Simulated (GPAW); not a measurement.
## STM contrast on 1T-NiTe2 monolayer

What would a tunnelling microscope show on 1T-NiTe2 monolayer?

Main program and level: GPAW 26.7.0; GPAW, PAW setups; layer in a repeated cell with vacuum, relaxation of atoms and in-plane cell, in the first sound run; inputs show where later runs differ.

Report form: the programs' logs are mostly left out.

## (1) Starting point

The cell holds 3 atoms: 2 Te and 1 Ni. Cell: a = 3.780 Å, b = 3.780 Å, c = 20.504 Å, α = 90.0°, β = 90.0°, γ = 120.0°. Vacuum lies along c.

## (2) Relaxing the atoms

Forces are removed first; all later runs use this geometry.

The input, run.py:

```python
import json
import numpy as np
from ase import Atoms
from ase.filters import FrechetCellFilter
from ase.optimize import BFGS
from gpaw import GPAW, PW

slab = Atoms(
    ['Te', 'Ni', 'Te'],
    positions=[
        [1.89000, 1.09119, 9.00000],
        [0.00000, 0.00000, 10.25198],
        [-0.00000, 2.18238, 11.50396]],
    cell=[[3.78, 0.0, 0.0], [-1.89, 3.27358, 0.0], [0.0, 0.0, 20.504]],
    pbc=[True, True, True])

slab.calc = GPAW(mode=PW(600), xc='PBE', kpts={'size': (9, 9, 1), 'gamma': True},
                 occupations={'name': 'fermi-dirac', 'width': 0.05}, nbands='160%',
                 convergence={'density': 1e-05}, maxiter=200,
                 symmetry={'tolerance': 1e-3}, txt='slab.txt')
result = {}
# The in-plane cell is free; stress needs a cell that repeats along all three vectors
path = []
opt = BFGS(FrechetCellFilter(slab, mask=[1, 1, 0, 0, 0, 1]), maxstep=0.2)
opt.attach(lambda: path.append((slab.get_potential_energy(), slab.positions.tolist(), slab.get_forces().tolist())))
result['relaxed'] = bool(opt.run(fmax=0.02, steps=45))
result['path'] = path
result['cell'] = slab.cell.tolist()
print('in-plane lattice', slab.cell.cellpar().round(4)[[0, 1, 5]])
energy = slab.get_potential_energy()
fermi = slab.calc.get_fermi_level()
v = slab.calc.get_electrostatic_potential().mean((0, 1)) - fermi
n = slab.calc.get_pseudo_density().mean((0, 1))
L = slab.cell[2, 2]
z = np.arange(len(v)) * L / len(v)
low, high = slab.positions[:, 2].min(), slab.positions[:, 2].max()
below, above = np.interp([low - 6.8, high + 6.8], z, v)
slopes = [np.interp(x, z, np.gradient(v, z)) for x in (low - 6.8, high + 6.8)]
eps = np.array([[slab.calc.get_eigenvalues(k, s) for k in range(len(slab.calc.get_ibz_k_points()))]
                for s in range(slab.calc.get_number_of_spins())]) - fermi
top, bottom = eps[eps < 0].max(), eps[eps > 0].min()
dipole = slab.get_dipole_moment()[2]
print(f'energy {energy:.4f} eV, Fermi level {fermi:.4f} eV, dipole {dipole:.5f} e A')
print(f'potential 6.8 A off the faces, from the Fermi level: lower {below:.4f} eV, upper {above:.4f} eV')
print(f'slope of the potential there: lower {slopes[0]:.5f}, upper {slopes[1]:.5f} eV/A')
print(f'nearest levels on the mesh: {top:.4f} and {bottom:.4f} eV')
print('magnetic moment', round(slab.get_magnetic_moment(), 3))
result.update(energy=energy, fermi=fermi, dipole=dipole, below=below, above=above, slopes=slopes, edges=[top, bottom],
              z=z.tolist(), v=v.tolist(), n=n.tolist(), positions=slab.positions.tolist(),
              forces=slab.get_forces(apply_constraint=False).tolist(), moments=slab.get_magnetic_moments().tolist())
json.dump(result, open('result.json', 'w'))
```

Launch:

```bash
$ OMP_NUM_THREADS=1 OPENBLAS_NUM_THREADS=1 python run.py
```

The job ended after 8.4 min (1 thread of Arm Neoverse V2, shared host; peak memory 0.44 GiB).

This run has no spin polarisation, although Ni can carry a moment.

This step gave:

```
dipole along the normal                    : -0.001035 e·Å
levels nearest the Fermi level on the mesh : -0.05312, 0.06936 eV from the Fermi level
```

Table of electrostatic potential energy of an electron (without an applied field's), less the Fermi level, planar mean by z:

| z (Å) | electrostatic potential energy of an electron (without an applied field's), less the Fermi level, planar mean (eV) |
| --- | --- |
| 0.0 | 4.46 |
| 0.5 | 4.46 |
| 1.0 | 4.46 |
| 1.5 | 4.46 |
| 2.0 | 4.46 |
| 2.5 | 4.46 |
| 3.0 | 4.46 |
| 3.5 | 4.46 |
| 4.0 | 4.46 |
| 4.5 | 4.46 |
| 5.0 | 4.46 |
| 5.5 | 4.46 |
| 6.0 | 4.44 |
| 6.5 | 4.37 |
| 7.0 | 4.10 |
| 7.5 | 3.10 |
| 8.0 | -0.609 |
| 8.5 | -11.4 |
| 9.0 | -17.5 |
| 9.5 | -7.53 |
| 10.0 | -7.10 |
| 10.5 | -7.13 |
| 11.0 | -7.48 |
| 11.5 | -17.5 |
| 12.0 | -11.5 |
| 12.5 | -0.655 |
| 13.0 | 3.09 |
| 13.5 | 4.10 |
| 14.0 | 4.37 |
| 14.5 | 4.44 |
| 15.0 | 4.46 |
| 15.5 | 4.46 |
| 16.0 | 4.47 |
| 16.5 | 4.47 |
| 17.0 | 4.47 |
| 17.5 | 4.47 |
| 18.0 | 4.47 |
| 18.5 | 4.47 |
| 19.0 | 4.47 |
| 19.5 | 4.47 |
| 20.0 | 4.46 |

Table of pseudo valence density, planar mean by z:

```csv
z (Å),"pseudo valence density, planar mean (e/Å³)"
5.0,7.8e-5
5.5,2.8e-4
6.0,9.9e-4
6.5,0.00366
7.0,0.0140
7.5,0.0533
8.0,0.173
8.5,0.236
9.0,0.156
9.5,0.397
10.0,1.24
10.5,1.25
11.0,0.398
11.5,0.158
12.0,0.236
12.5,0.174
13.0,0.0538
13.5,0.0141
14.0,0.00371
14.5,0.00100
15.0,2.8e-4
15.5,7.9e-5
```

The relaxation lowered the energy of the cell by 0.100 eV (energies extrapolated to zero smearing; the optimiser's log prints free energies). The largest force left on a free atom is 0.011 eV/Å.

## (3) The slab's potential

The work function is the vacuum plateau of the electrostatic potential less the Fermi level; a dipole layer lets the two faces have plateaus of their own.

This step: GPAW, PAW setups; slab in vacuum (GPAW 26.7.0).

The cell differs from the one that the last finished run ended in (c 20.504 → 20.752 Å).

The input, run.py:

```python
import json
import numpy as np
from ase import Atoms
from ase.dft.stm import STM
from gpaw import GPAW, PW

slab = Atoms(
    ['Te', 'Ni', 'Te'],
    positions=[
        [1.88181, 1.08646, 9.00000],
        [0.00000, -0.00000, 10.37575],
        [-0.00000, 2.17292, 11.75151]],
    cell=[[3.76362, 0.0, 0.0], [-1.88181, 3.25939, 0.0], [0.0, 0.0, 20.7515]],
    pbc=[True, True, False])

slab.calc = GPAW(mode=PW(400), xc='PBE', kpts={'size': (9, 9, 1), 'gamma': True},
                 occupations={'name': 'fermi-dirac', 'width': 0.05}, nbands='160%',
                 convergence={'density': 1e-05}, maxiter=200,
                 poissonsolver={'dipolelayer': 'xy'},
                 symmetry={'tolerance': 1e-3}, txt='slab.txt')
result = {}
energy = slab.get_potential_energy()
fermi = slab.calc.get_fermi_level()
v = slab.calc.get_electrostatic_potential().mean((0, 1)) - fermi
n = slab.calc.get_pseudo_density().mean((0, 1))
L = slab.cell[2, 2]
z = np.arange(len(v)) * L / len(v)
low, high = slab.positions[:, 2].min(), slab.positions[:, 2].max()
below, above = np.interp([low - 6.8, high + 6.8], z, v)
slopes = [np.interp(x, z, np.gradient(v, z)) for x in (low - 6.8, high + 6.8)]
eps = np.array([[slab.calc.get_eigenvalues(k, s) for k in range(len(slab.calc.get_ibz_k_points()))]
                for s in range(slab.calc.get_number_of_spins())]) - fermi
top, bottom = eps[eps < 0].max(), eps[eps > 0].min()
dipole = slab.get_dipole_moment()[2]
print(f'energy {energy:.4f} eV, Fermi level {fermi:.4f} eV, dipole {dipole:.5f} e A')
print(f'potential 6.8 A off the faces, from the Fermi level: lower {below:.4f} eV, upper {above:.4f} eV')
print(f'slope of the potential there: lower {slopes[0]:.5f}, upper {slopes[1]:.5f} eV/A')
print(f'nearest levels on the mesh: {top:.4f} and {bottom:.4f} eV')
print('magnetic moment', round(slab.get_magnetic_moment(), 3))
result.update(energy=energy, fermi=fermi, dipole=dipole, below=below, above=above, slopes=slopes, edges=[top, bottom],
              z=z.tolist(), v=v.tolist(), n=n.tolist(), positions=slab.positions.tolist(),
              forces=slab.get_forces(apply_constraint=False).tolist(), moments=slab.get_magnetic_moments().tolist())

# Images need the states of the whole zone, up to time reversal
slab.calc = slab.calc.fixed_density(symmetry={'point_group': False}, txt='states.txt', nbands='250%',
                                    convergence={'bands': 'CBM+1.8'})
stm = STM(slab)
result['stm'] = []
for bias in [-2.0, -1.0, 1.5]:
    height = high + 3.0
    current = stm.get_averaged_current(bias, height)
    x, y, h = stm.scan(bias, current)
    i, f = divmod(height / L * stm.ldos.shape[2], 1)
    I = abs((1 - f) * stm.ldos[:, :, int(i)] + f * stm.ldos[:, :, int(i) + 1])
    print(f'bias {bias} V: mean current at 3.0 A {current:.4e}, corrugation {np.ptp(h):.4f} A')
    result['stm'].append(dict(bias=bias, current=current, h=(h - high).tolist(), I=I.tolist()))
json.dump(result, open('result.json', 'w'))
```

Wall time 2 min (1 thread); peak memory 0.38 GiB.

This step gave:

- dipole along the normal: -4.93e-4 e·Å
- levels nearest the Fermi level on the mesh: -0.05306, 0.06943 eV from the Fermi level
- upper work function: 4.463 eV
- lower work function: 4.465 eV
- corrugation -2: 0.5165 Å
- corrugation -1: 0.4046 Å
- corrugation 1.5: 0.4853 Å

Table of electrostatic potential energy of an electron (without an applied field's), less the Fermi level, planar mean by z:

| z (Å) | electrostatic potential energy of an electron (without an applied field's), less the Fermi level, planar mean (eV) |
| --- | --- |
| 0.0 | 4.46 |
| 0.5 | 4.46 |
| 1.0 | 4.46 |
| 1.5 | 4.46 |
| 2.0 | 4.46 |
| 2.5 | 4.46 |
| 3.0 | 4.46 |
| 3.5 | 4.46 |
| 4.0 | 4.46 |
| 4.5 | 4.46 |
| 5.0 | 4.46 |
| 5.5 | 4.46 |
| 6.0 | 4.45 |
| 6.5 | 4.39 |
| 7.0 | 4.20 |
| 7.5 | 3.48 |
| 8.0 | 0.798 |
| 8.5 | -8.01 |
| 9.0 | -18.2 |
| 9.5 | -9.66 |
| 10.0 | -6.35 |
| 10.5 | -7.87 |
| 11.0 | -6.29 |
| 11.5 | -15.3 |
| 12.0 | -14.8 |
| 12.5 | -2.56 |
| 13.0 | 2.55 |
| 13.5 | 3.96 |
| 14.0 | 4.33 |
| 14.5 | 4.43 |
| 15.0 | 4.45 |
| 15.5 | 4.46 |
| 16.0 | 4.46 |
| 16.5 | 4.46 |
| 17.0 | 4.46 |
| 17.5 | 4.46 |
| 18.0 | 4.46 |
| 18.5 | 4.46 |
| 19.0 | 4.46 |
| 19.5 | 4.46 |
| 20.0 | 4.46 |
| 20.5 | 4.46 |

The pseudo valence density, planar mean by z:

```
z (Å)  pseudo valence density, planar mean (e/Å³)
  5.0                                      5.8e-5
  5.5                                      2.1e-4
  6.0                                      7.3e-4
  6.5                                     0.00265
  7.0                                      0.0104
  7.5                                      0.0395
  8.0                                       0.132
  8.5                                       0.253
  9.0                                       0.126
  9.5                                       0.360
 10.0                                       0.874
 10.5                                        1.54
 11.0                                       0.462
 11.5                                       0.233
 12.0                                       0.184
 12.5                                       0.213
 13.0                                      0.0741
 13.5                                      0.0206
 14.0                                     0.00530
 14.5                                     0.00138
 15.0                                      3.9e-4
 15.5                                      1.1e-4
```

Tip height over the top atom over a1 and a2. Sample bias -2 V, constant current at the mean current 3.0 Å over the top atom.

Ten even steps from '0' (2.69 Å) to '9' (3.21 Å):
```
012346777777643210
123567888887653210
235678899887653211
346788999887643222
467889999887643333
578899999887543334
678999999876543345
678999998765443445
778888887764433446
678888876644333446
677777765443333445
566666554433333445
445544444333333444
333333333333333333
222223334444443332
111123344444443321
000123455665543210
001234566766543210
```
Columns: a1 from 0 to 0.944; rows upwards: a2 from 0 to 0.944.

Local density of states summed over the bias window over a1 and a2. Sample bias -2 V, constant height 3.0 Å over the top atom.

Values in units of 1e-4 arbitrary, 12 rows by 16 columns, each cell a mean:
```
1.5 1.7 1.9 2.2 2.6 2.9 3.1 3.3 3.3 3.1 2.8 2.4 2.1 1.8 1.6 1.5
1.7 2.0 2.3 2.7 3.1 3.5 3.7 3.8 3.6 3.3 2.9 2.5 2.1 1.8 1.7 1.6
2.1 2.4 2.9 3.4 3.8 4.1 4.2 4.1 3.8 3.4 2.9 2.4 2.1 1.9 1.8 1.8
2.4 2.8 3.3 3.8 4.2 4.4 4.4 4.1 3.7 3.2 2.8 2.3 2.1 1.9 1.9 2.1
2.7 3.2 3.6 4.0 4.2 4.3 4.1 3.8 3.3 2.9 2.5 2.2 2.0 2.0 2.1 2.3
2.9 3.2 3.6 3.8 3.9 3.9 3.7 3.3 2.9 2.5 2.2 2.1 2.0 2.0 2.2 2.5
2.8 3.0 3.2 3.3 3.3 3.2 3.0 2.7 2.4 2.2 2.0 2.0 2.0 2.1 2.2 2.5
2.5 2.7 2.8 2.8 2.7 2.6 2.5 2.3 2.1 2.0 1.9 1.9 2.0 2.0 2.2 2.3
2.1 2.2 2.2 2.2 2.1 2.1 2.0 2.0 2.0 2.0 1.9 2.0 2.0 2.0 2.0 2.1
1.8 1.8 1.8 1.8 1.9 1.9 2.0 2.0 2.0 2.1 2.1 2.0 2.0 1.9 1.9 1.9
1.6 1.5 1.6 1.7 1.8 2.0 2.1 2.3 2.3 2.3 2.3 2.2 2.0 1.9 1.7 1.6
1.5 1.5 1.6 1.8 2.0 2.3 2.5 2.7 2.7 2.7 2.5 2.3 2.1 1.8 1.6 1.5
```
Columns: a1 from 0 to 0.944; rows upwards: a2 from 0 to 0.944.

Tip height over the top atom over a1 and a2. Sample bias -1 V, constant current at the mean current 3.0 Å over the top atom.

Ten even steps from '0' (2.77 Å) to '9' (3.17 Å):
```
012345677776543210
123467888887643210
234678899887643211
346789999987643222
457899999987543223
568899999886543334
678999999876433334
678999998765433345
678899887654333345
678888876543333345
667777665433333345
556665544333333344
444444433333333334
333333333333333333
222222333333333322
111122334444433221
000123445555443210
001234566666543210
```
Columns: a1 from 0 to 0.944; rows upwards: a2 from 0 to 0.944.

Local density of states summed over the bias window over a1 and a2. Sample bias -1 V, constant height 3.0 Å over the top atom.

Ten even steps from '_' (1.13 × 1e-4 arbitrary) to '@' (2.69 × 1e-4 arbitrary):
```
____....::--==++++++++==--::....____
__....::==++****##****++==::....____
....::==++**##%%%%##**++==::....____
..::==++**%%%%@@%%%%**++==::........
::--++**%%@@@@@@@@%%**++--::........
--==**##%%@@@@@@%%##**==--::......::
==++**%%@@@@@@@@%%**++==--::....::--
==++##%%%%@@%%%%##++==--::::..::::--
==++**##%%%%##**++==--::::....::::--
==++**********++==--::::......::::--
====++++++++====--::::........::::--
----======------::::..........::::--
::::::::::::::::::............::::::
....................................
................::::::::::::........
________......::::::::::::::......__
________....::------------::....____
______....::--==========--::....____
```
Columns: a1 from 0 to 0.944; rows upwards: a2 from 0 to 0.944.

Tip height over the top atom over a1 and a2. Sample bias 1.5 V, constant current at the mean current 3.0 Å over the top atom.

Values in Å, 12 rows by 16 columns, each cell a mean:
```
2.86 2.89 2.93 2.98 3.03 3.07 3.09 3.10 3.10 3.09 3.06 3.02 2.96 2.92 2.88 2.85
2.89 2.94 3.00 3.06 3.10 3.13 3.15 3.15 3.14 3.12 3.08 3.03 2.97 2.91 2.88 2.87
2.95 3.02 3.08 3.13 3.16 3.19 3.20 3.19 3.16 3.13 3.08 3.02 2.95 2.90 2.88 2.90
2.99 3.06 3.12 3.16 3.19 3.21 3.21 3.19 3.15 3.11 3.05 2.98 2.92 2.88 2.89 2.92
3.03 3.10 3.14 3.17 3.20 3.20 3.18 3.15 3.11 3.05 2.97 2.91 2.87 2.86 2.89 2.94
3.04 3.10 3.14 3.16 3.17 3.17 3.14 3.11 3.05 2.97 2.90 2.85 2.82 2.84 2.89 2.96
3.03 3.08 3.11 3.12 3.12 3.10 3.07 3.01 2.94 2.87 2.81 2.77 2.78 2.83 2.89 2.96
3.01 3.05 3.07 3.07 3.06 3.03 2.98 2.92 2.86 2.80 2.75 2.74 2.77 2.83 2.89 2.94
2.95 2.97 2.98 2.98 2.95 2.93 2.89 2.85 2.81 2.77 2.76 2.77 2.80 2.84 2.89 2.92
2.91 2.92 2.92 2.91 2.90 2.88 2.87 2.85 2.83 2.83 2.83 2.83 2.85 2.86 2.88 2.90
2.86 2.86 2.87 2.88 2.89 2.90 2.91 2.92 2.92 2.92 2.92 2.91 2.90 2.89 2.88 2.87
2.84 2.85 2.87 2.90 2.93 2.96 2.99 3.01 3.01 3.01 2.99 2.96 2.93 2.91 2.88 2.85
```
Columns: a1 from 0 to 0.944; rows upwards: a2 from 0 to 0.944.

Local density of states summed over the bias window over a1 and a2. Sample bias 1.5 V, constant height 3.0 Å over the top atom.

Ten even steps from '_' (1.73 × 1e-4 arbitrary) to '@' (5.01 × 1e-4 arbitrary):
```
....::::--====++++++++====--::::....
..::::--==++****##****++==--::::....
..::--==**####%%%%####**==--::......
::--==**##%%%%@@%%%%##**==--::......
::==++##%%@@@@@@@@%%##++==::::....::
--==**##%%@@@@@@%%##**==--::......::
--++**%%@@@@@@@@%%**++--::........::
==++##%%%%@@%%%%##++==::..........::
==++**##%%%%##**++==--....____....--
==++**######**++==--....______....--
--==++****++==--::....________....::
--==========--::....__________....::
::--------::::....____________....::
::::::::::::......__________......::
..::::..............................
....................................
..........::::::::----::::::::......
........::::----======----::::......
```
Columns: a1 from 0 to 0.944; rows upwards: a2 from 0 to 0.944.

The potential is flat to 8.5e-5 eV/Å where it is read, so the vacuum is wide enough.

## (4) A changed run

One more run, with changed settings.

Changes to run.py since step 3:

```diff
@@ -3,3 +3,2 @@
 from ase import Atoms
-from ase.dft.stm import STM
 from gpaw import GPAW, PW
@@ -15,5 +14,5 @@
 
-slab.calc = GPAW(mode=PW(400), xc='PBE', kpts={'size': (9, 9, 1), 'gamma': True},
+slab.calc = GPAW(mode=PW(400), xc='PBE', kpts={'size': (1, 1, 1), 'gamma': True},
                  occupations={'name': 'fermi-dirac', 'width': 0.05}, nbands='160%',
-                 convergence={'density': 1e-05}, maxiter=200,
+                 convergence={'density': 1e-05}, maxiter=100,
                  poissonsolver={'dipolelayer': 'xy'},
@@ -42,16 +41,2 @@
               forces=slab.get_forces(apply_constraint=False).tolist(), moments=slab.get_magnetic_moments().tolist())
-
-# Images need the states of the whole zone, up to time reversal
-slab.calc = slab.calc.fixed_density(symmetry={'point_group': False}, txt='states.txt', nbands='250%',
-                                    convergence={'bands': 'CBM+1.8'})
-stm = STM(slab)
-result['stm'] = []
-for bias in [-2.0, -1.0, 1.5]:
-    height = high + 3.0
-    current = stm.get_averaged_current(bias, height)
-    x, y, h = stm.scan(bias, current)
-    i, f = divmod(height / L * stm.ldos.shape[2], 1)
-    I = abs((1 - f) * stm.ldos[:, :, int(i)] + f * stm.ldos[:, :, int(i) + 1])
-    print(f'bias {bias} V: mean current at 3.0 A {current:.4e}, corrugation {np.ptp(h):.4f} A')
-    result['stm'].append(dict(bias=bias, current=current, h=(h - high).tolist(), I=I.tolist()))
 json.dump(result, open('result.json', 'w'))
```

Run time: 4.2 s. Hardware: 1 thread; peak memory 0.17 GiB.

The run finished. A setting was moved off its sound value on purpose, so it serves as a test and not as the result.

The fault put into the input: one k-point (kpts = [1, 1]).

Side by side:

```csv
quantity,this run,sound run,difference
upper work function (eV),5.3825,4.4634,0.919
lower work function (eV),5.3837,4.4646,0.919
```

One result that differs is the upper work function, 5.38 eV against 4.46 eV.

## (5) Outcome

* work function, both faces: 4.46 eV
* dipole along the normal: -4.9e-4 e Å, near the numerical noise
* corrugation at -2 V: 0.516 Å
* corrugation at -1 V: 0.405 Å
* corrugation at 1.5 V: 0.485 Å

The corrugation at constant current is largest at -2 V, where the tip height varies by 0.52 Å over the cell. Negative sample bias images filled states, positive bias empty ones. The images are of Tersoff-Hamann type: an s-wave tip, no tip-sample forces, heights closer than in a microscope. The small printed dipole stands for a step of 7.3 meV from the lower to the upper face, and the probes find -1.3 meV; values this small are near the numerical noise of both. The runs had no spin polarisation, so a magnetic state, which thin layers of d-metal atoms can have, wasn't tested. The layer's cell and atoms come from the relaxation; spin-orbit coupling and temperature are left out.

[Logs are printed without paths, hosts, clocks, repeated set-up lines and the standing remarks that a program may print on its own settings, such as how far it seeks lower states.]

[Hosts, paths, dates, database ids (printed as entryN), source tags and the programs' standing remarks are cut or masked in the printed files.]
